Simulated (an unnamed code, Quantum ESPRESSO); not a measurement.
# 2H-WTe2, 1 layer, rectangular cell: the energy at a withheld member of a series

How the rows were computed: Quantum ESPRESSO 7.5, PBE, GBRV ultrasoft. Cell and atoms are first relaxed; each strained cell is then held, the other axis too, and the atoms relax in it. A periodic run with 15 Å of vacuum in the starting cell gives the vacuum levels, and bands follow along a path. The series steps strain along the first axis. Energies count from the lowest.

| strain along the first axis | energy (eV) |
| --- | --- |
| -4 % | 0.1155 |
| -3 % | 0.0641 |
| -2 % | 0.0286 |
| -1 % | 0.0077 |
| 0 % | 0.0000 |
| 1 % | 0.0045 |
| 2 % | 0.0201 |
| 3 % | 0.0459 |

**Question.** What is the energy at 4 %?

By hand: The rows at 2 % and 3 % give a slope of (0.0459 − (0.0201))/(3 − (2)) = 0.0258, so a straight line gives 0.0717 eV. A parabola through these and the row at 1 % gives 0.0819 eV.

**Check.** 0.0811 eV. The line misses by −0.0094 and the parabola by +0.0008 eV. The parabola does better.

Caveats: Semilocal gaps are too small; the 1×1 cell can't ripple over many cells under compression as a free sheet would. No spin-orbit coupling.

Wall times in the study that this comes from, which may hold more runs than are used here (PBE, Te2W, 6 atoms), all on 4 MPI ranks of Intel Xeon 6975P-C (Granite Rapids), shared host:

| program | run | k-mesh | cutoff | runs | wall time |
| --- | --- | --- | --- | --- | --- |
| Quantum ESPRESSO's pw.x | relaxation of atoms | 8×6×1 | 50 Ry | 9 | 54 s to 4.4 min each |
| Quantum ESPRESSO's pw.x | SCF | 8×6×1 | 40 Ry | 9 | 39 to 48 s each |
| Quantum ESPRESSO's pp.x | post-processing | – | – | 9 | 1.4 to 1.5 s each |
| Quantum ESPRESSO's pw.x | bands at fixed density | – | 40 Ry | 9 | 51 to 53 s each |

Each time is that of one step. Some steps read the files of earlier runs, which need not all be listed here.
